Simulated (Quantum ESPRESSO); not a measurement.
# AlGa3P4 (ordered alloy, x = 0.75, cubic ordering, run in its primitive cell, cell built by hand): band edges, effective masses and transport, part 4 of 8

Aim: where do the bands of AlGa3P4 (ordered alloy, x = 0.75, cubic ordering, run in its primitive cell, cell built by hand) have their extrema, how heavy are electrons and holes, and what Seebeck coefficient follows?

Quantum ESPRESSO 7.5; DFT PBEsol, scalar-relativistic, plane waves, GBRV ultrasoft pseudopotentials.

So far, gap on the ground-state mesh (eV): step 2 (a first look on a coarse mesh) 1.53; step 3 (relaxing cell and atoms, occupations fixed, SCF threshold …) 1.51. The relaxed cell has a = 5.440 Å (conventional setting).

The structure was built from a prototype and need not be the compound's stable phase.

## Step 5: Bands over the whole zone

A mesh of 10×10×10 points at fixed density shows where the extrema lie and feeds the interpolation.

Input file nscf.in:

```
&CONTROL
  verbosity = 'high'
  calculation = 'nscf'
  prefix      = 'x'
  outdir      = './tmp'
  pseudo_dir  = './pseudo'
/
&SYSTEM
  nbnd = 54
  ibrav       = 0
  nat         = 8
  ntyp        = 3
  ecutwfc     = 45.0
  ecutrho     = 270.0
  occupations = 'fixed'
/
&ELECTRONS
  diago_full_acc = .true.
  diago_thr_init = 1.0d-9
  conv_thr         = 1.0d-12
  mixing_beta      = 0.7
  electron_maxstep = 100
/
ATOMIC_SPECIES
 Ga     69.7230  Ga.upf
 Al     26.9815  Al.upf
 P      30.9738  P.upf
CELL_PARAMETERS angstrom
     5.440053927    0.000000000    0.000000000
     0.000000000    5.440053927    0.000000000
     0.000000000    0.000000000    5.440053927
ATOMIC_POSITIONS crystal
 Ga     0.000000000   0.000000000   0.500000000
 Ga     0.000000000   0.500000000   0.000000000
 Ga     0.500000000   0.000000000   0.000000000
 Al     0.500000000   0.500000000   0.500000000
 P      0.249873399   0.249873399   0.750126601
 P      0.249873399   0.750126601   0.249873399
 P      0.750126601   0.249873399   0.249873399
 P      0.750126601   0.750126601   0.750126601
K_POINTS automatic
 10 10 10 0 0 0
```

Run with:

```console
OMP_NUM_THREADS=1 mpirun -n 4 pw.x -nk 4 -in nscf.in > nscf.out
```

The log of the run:

```text
[banner, memory and clock lines left out]
Program PWSCF v.7.5

     Atomic positions and unit cell read from directory:
     ./tmp/x.save/

     Message from routine setup:
     using ibrav=0 with symmetry is DISCOURAGED, use correct ibrav instead

     G-vector sticks info

     bravais-lattice index     =            0
     lattice parameter (alat)  =      10.2802  a.u.
     unit-cell volume          =    1086.4412 (a.u.)^3
     number of atoms/cell      =            8
     number of atomic types    =            3
     number of electrons       =        80.00
     number of Kohn-Sham states=           54
     kinetic-energy cutoff     =      45.0000  Ry
     charge density cutoff     =     270.0000  Ry
     Exchange-correlation= SLA  PW   PSX  PSC
                           (   1   4  10   8   0   0   0)

     celldm(1)=  10.280212  celldm(2)=   0.000000  celldm(3)=   0.000000
     celldm(4)=   0.000000  celldm(5)=   0.000000  celldm(6)=   0.000000

     crystal axes: (cart. coord. in units of alat)
               a(1) = (   1.000000   0.000000   0.000000 )
               a(2) = (   0.000000   1.000000   0.000000 )
               a(3) = (   0.000000   0.000000   1.000000 )

     reciprocal axes: (cart. coord. in units 2 pi/alat)
               b(1) = (  1.000000  0.000000  0.000000 )
               b(2) = (  0.000000  1.000000  0.000000 )
               b(3) = (  0.000000  0.000000  1.000000 )

     PseudoPot. # 1 for Ga read from file:
     ./pseudo/Ga.upf
     Pseudo is Ultrasoft + core correction, Zval = 19.0
     Using radial grid of  871 points,  6 beta functions with:
                l(1) =   0
                l(2) =   0
                l(3) =   1
                l(4) =   1
                l(5) =   2
                l(6) =   2
     Q(r) pseudized with  8 coefficients,  rinner =    1.250   1.250   1.250
                                                       1.250   1.250

     PseudoPot. # 2 for Al read from file:
     ./pseudo/Al.upf
     Pseudo is Ultrasoft + core correction, Zval =  3.0
     Using radial grid of  893 points,  3 beta functions with:
                l(1) =   0
                l(2) =   1
                l(3) =   2
     Q(r) pseudized with  8 coefficients,  rinner =    0.900   0.900   0.900
                                                       0.900   0.900

     PseudoPot. # 3 for P  read from file:
     ./pseudo/P.upf
     Pseudo is Ultrasoft + core correction, Zval =  5.0
     Using radial grid of  903 points,  6 beta functions with:
                l(1) =   0
                l(2) =   0
                l(3) =   1
                l(4) =   1
                l(5) =   2
                l(6) =   2
     Q(r) pseudized with  8 coefficients,  rinner =    1.300   1.300   1.300
                                                       1.300   1.300

     atomic species   valence    mass     pseudopotential
     Ga               19.00    69.72300     Ga( 1.00)
     Al                3.00    26.98150     Al( 1.00)
     P                 5.00    30.97380     P ( 1.00)

     24 Sym. Ops. (no inversion) found

   Cartesian axes

     site n.     atom                  positions (alat units)
         1        Ga     tau(   1) = (   0.0000000   0.0000000   0.5000000  )
         2        Ga     tau(   2) = (   0.0000000   0.5000000   0.0000000  )
         3        Ga     tau(   3) = (   0.5000000   0.0000000   0.0000000  )
         4        Al     tau(   4) = (   0.5000000   0.5000000   0.5000000  )
         5        P      tau(   5) = (   0.2498734   0.2498734   0.7501266  )
         6        P      tau(   6) = (   0.2498734   0.7501266   0.2498734  )
         7        P      tau(   7) = (   0.7501266   0.2498734   0.2498734  )
         8        P      tau(   8) = (   0.7501266   0.7501266   0.7501266  )

   Crystallographic axes

     site n.     atom                  positions (cryst. coord.)
         1        Ga     tau(   1) = (  0.0000000  0.0000000  0.5000000  )
         2        Ga     tau(   2) = (  0.0000000  0.5000000  0.0000000  )
         3        Ga     tau(   3) = (  0.5000000  0.0000000  0.0000000  )
         4        Al     tau(   4) = (  0.5000000  0.5000000  0.5000000  )
         5        P      tau(   5) = (  0.2498734  0.2498734  0.7501266  )
         6        P      tau(   6) = (  0.2498734  0.7501266  0.2498734  )
         7        P      tau(   7) = (  0.7501266  0.2498734  0.2498734  )
         8        P      tau(   8) = (  0.7501266  0.7501266  0.7501266  )

     number of k points=    56
                       cart. coord. in units 2pi/alat
        k(    1) = (   0.0000000   0.0000000   0.0000000), wk =   0.0020000
        k(    2) = (   0.0000000   0.0000000   0.1000000), wk =   0.0120000
        k(    3) = (   0.0000000   0.0000000   0.2000000), wk =   0.0120000
        k(    4) = (   0.0000000   0.0000000   0.3000000), wk =   0.0120000
        k(    5) = (   0.0000000   0.0000000   0.4000000), wk =   0.0120000
        k(    6) = (   0.0000000   0.0000000  -0.5000000), wk =   0.0060000
        [...]

                       cryst. coord.
        k(    1) = (   0.0000000   0.0000000   0.0000000), wk =   0.0020000
        k(    2) = (   0.0000000   0.0000000   0.1000000), wk =   0.0120000
        k(    3) = (   0.0000000   0.0000000   0.2000000), wk =   0.0120000
        k(    4) = (   0.0000000   0.0000000   0.3000000), wk =   0.0120000
        k(    5) = (   0.0000000   0.0000000   0.4000000), wk =   0.0120000
        k(    6) = (   0.0000000   0.0000000  -0.5000000), wk =   0.0060000
        [...]

     Dense  grid:    81217 G-vectors     FFT dimensions: (  54,  54,  54)

     Smooth grid:    44059 G-vectors     FFT dimensions: (  45,  45,  45)

     Dynamical RAM for                 wfc:       4.56 MB

     Dynamical RAM for     wfc (w. buffer):       4.56 MB

     Dynamical RAM for           str. fact:       3.72 MB

     Dynamical RAM for           local pot:       0.00 MB

     Dynamical RAM for          nlocal pot:      11.41 MB

     Dynamical RAM for                qrad:       3.96 MB

     Dynamical RAM for          rho,v,vnew:       7.32 MB

     Dynamical RAM for           G-vectors:       4.98 MB

     Dynamical RAM for          h,s,v(r/c):       0.53 MB

     Dynamical RAM for          <psi|beta>:       0.11 MB

     Dynamical RAM for                 psi:       9.13 MB

     Dynamical RAM for                hpsi:       9.13 MB

     Dynamical RAM for                spsi:       9.13 MB

     Dynamical RAM for      wfcinit/wfcrot:       9.19 MB

     Dynamical RAM for           addusdens:      59.79 MB

     The potential is recalculated from file :
     ./tmp/x.save/charge-density

     Starting wfcs are   56 randomized atomic wfcs

     Band Structure Calculation
     Davidson diagonalization with overlap

     Computing kpt #:     1  of    14 on this pool

     Computing kpt #:     2  of    14 on this pool

     Computing kpt #:     3  of    14 on this pool

     Computing kpt #:     4  of    14 on this pool

     Computing kpt #:     5  of    14 on this pool

     Computing kpt #:     6  of    14 on this pool

     Computing kpt #:     7  of    14 on this pool

     Computing kpt #:     8  of    14 on this pool

     Computing kpt #:     9  of    14 on this pool

     Computing kpt #:    10  of    14 on this pool

     Computing kpt #:    11  of    14 on this pool

     Computing kpt #:    12  of    14 on this pool

     Computing kpt #:    13  of    14 on this pool

     Computing kpt #:    14  of    14 on this pool

     ethr =  1.00E-09,  avg # of iterations = 62.8

     End of band structure calculation

          k = 0.0000 0.0000 0.0000 (  5497 PWs)   bands (ev):

   -86.7159 -86.7159 -86.7159 -86.7155 -86.7155 -86.7155 -86.7141 -86.7141
   -86.7141  -7.4423  -7.4423  -7.4423  -7.3352  -7.3352  -7.3352  -7.2921
    -7.2913  -7.2913  -7.2913  -7.2774  -7.2774  -7.2441  -7.2441  -7.2346
    -5.2890  -2.3997  -2.3997  -2.3997   0.3084   0.3084   1.1308   4.4456
     4.4456   4.4456   4.4773   4.4773   4.4773   7.0369   7.0369   7.0369
     8.5487   8.5487   8.5487   8.6758   8.6758   8.9305   9.6889  11.0378
    11.0378  11.0378  15.9748  16.4665  16.4665  17.7586

          k = 0.0000 0.0000 0.1000 (  5530 PWs)   bands (ev):

   -86.7160 -86.7159 -86.7159 -86.7158 -86.7157 -86.7157 -86.7143 -86.7142
   -86.7142  -7.4412  -7.4411  -7.4411  -7.3377  -7.3351  -7.3351  -7.2934
    -7.2934  -7.2916  -7.2909  -7.2772  -7.2762  -7.2450  -7.2441  -7.2354
    -5.2465  -2.5599  -2.3917  -2.3917   0.3281   0.4553   1.2109   4.3298
     4.3664   4.3664   4.3766   4.5057   4.5057   6.7047   6.9206   6.9206
     8.5078   8.7497   8.7497   8.8601   8.8950   9.2180   9.8981  10.9096
    11.2060  11.2060  16.0548  16.1991  16.4894  17.1783

          k = 0.0000 0.0000 0.2000 (  5542 PWs)   bands (ev):

   -86.7160 -86.7159 -86.7159 -86.7158 -86.7158 -86.7157 -86.7143 -86.7143
   -86.7143  -7.4380  -7.4376  -7.4376  -7.3443  -7.3344  -7.3344  -7.2992
    -7.2992  -7.2922  -7.2876  -7.2766  -7.2728  -7.2476  -7.2440  -7.2377
    -5.1202  -2.9399  -2.3706  -2.3706   0.3821   0.7267   1.5128   4.0546
[...]
11.6558  11.6558  15.2477  16.0496  16.2110  16.2110

          k = 0.0000 0.0000 0.3000 (  5546 PWs)   bands (ev):

[...]
3.8484   3.9217   3.9217   4.8233   4.8233   5.2259   6.2292   6.2292
     8.7010   9.6910  10.0389  10.0806  10.0806  10.3150  10.6048  11.0933
    12.2870  12.2870  14.5292  14.9091  14.9931  14.9931

     [... levels at further points cut ...]
          k =-0.5000-0.5000-0.5000 (  5520 PWs)   bands (ev):

   -86.7159 -86.7159 -86.7159 -86.7157 -86.7157 -86.7157 -86.7143 -86.7143
   -86.7140  -7.4416  -7.4063  -7.4063  -7.4063  -7.3335  -7.3335  -7.3335
    -7.3246  -7.3246  -7.2555  -7.2555  -7.2555  -7.2494  -7.2494  -7.2494
    -3.3382  -3.3382  -3.3382  -3.0322   0.4514   0.4514   0.4514   1.0250
     5.9674   5.9674   5.9674   5.9946   5.9946   6.0463   6.0463   6.0463
     8.6986   8.6986   8.6986   9.6855  11.4501  11.4501  11.7892  11.7892
    11.7892  11.8009  11.8009  11.8009  15.1084  15.1084

     highest occupied, lowest unoccupied level (ev):     7.0369    8.5078

     XML data file, pseudopotentials, collected wavefunctions
```

Wall time 55 s (4 MPI ranks of Intel Xeon 6975P-C (Granite Rapids), shared host); peak memory 0.12 GiB; 3.6 min of CPU time.

Numbers from this step:

* gap on the band mesh: 1.471 eV

[end of part 4 of 8]

[Launcher and loader lines and one remark on files are left out of these logs.]

[Logs are printed without paths, hosts, clocks, repeated set-up lines and the standing remarks that a program may print on its own settings, such as how far it seeks lower states.]

[Hosts, paths, dates, database ids (printed as entryN), source tags and the programs' standing remarks are cut or masked in the printed files.]
